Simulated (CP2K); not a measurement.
Two runs for the N K edge of 2-aminoimidazole. Run A: CP2K XAS_TDP, all-electron GAPW, PBEh(45%), aug-cc-pVDZ, TDA, no relativity. Run B differs in one setting.

First lines with a strength over 0.0015. A:

```csv
atom,energy (eV),states,"strength, one atom"
N1 (bonded to C and 2 H),398.09,1,0.0092
,399.06,1,0.0198
,399.44,1,0.0089
,399.77,1,0.0095
,400.42,1,0.0042
N3 (bonded to 2 C),396.30,1,0.0481
,398.75,1,0.0022
,400.57,1,0.0025
,400.90,1,0.0024
,400.95,1,0.0037
N6 (bonded to 2 C and H),398.69,1,0.0303
,399.03,1,0.0152
,400.55,1,0.0031
,400.96,1,0.0023
,401.79,1,0.0016
```

B:

```csv
atom,energy (eV),states,"strength, one atom"
N1 (bonded to C and 2 H),398.06,1,0.0138
,398.81,1,0.0168
,399.30,1,0.0324
,400.56,1,0.0026
,401.92,1,0.0325
N3 (bonded to 2 C),395.74,1,0.0514
,399.57,1,0.0028
,400.37,1,0.0029
,400.58,1,0.0188
,400.94,1,0.0017
N6 (bonded to 2 C and H),398.25,1,0.0324
,399.02,1,0.0215
,401.41,1,0.0045
,402.28,1,0.0106
,402.73,1,0.0339
```

Which was it: scalar relativity switched on, GW2X switched on, the functional, the basis?

The basis (basis from aug-cc-pVDZ to pc-1; the lines alone don't name the new value). A basis moves diffuse and continuum lines far more than the leading valence line. Against PBEh(45%) in aug-cc-pVDZ, the leading lines move by -0.03 eV (N1, to 398.06), -0.56 eV (N3, to 395.74) and -0.44 eV (N6, to 398.25); the strength of N1's goes from 0.0092 to 0.0138. The next line of N1 over the strength cut lies 0.75 eV higher, against 0.97.

Run times and hardware (CP2K, PBEh(45%), all-electron, C3H5N3, 11 atoms), all on 2 threads of Arm Neoverse V2, shared host:

| run | basis | wall time |
| --- | --- | --- |
| core-level spectrum | aug-cc-pVDZ | 68 s |
| core-level spectrum (altered settings) | pc-1 | 37 s |

[Banner, clock and machine lines of the logs are left out without a mark of their own.]

[Logs are printed without paths, hosts, clocks, repeated set-up lines and the standing remarks that a program may print on its own settings, such as how far it seeks lower states.]

[Hosts, paths, dates, database ids (printed as entryN), source tags and the programs' standing remarks are cut or masked in the printed files.]
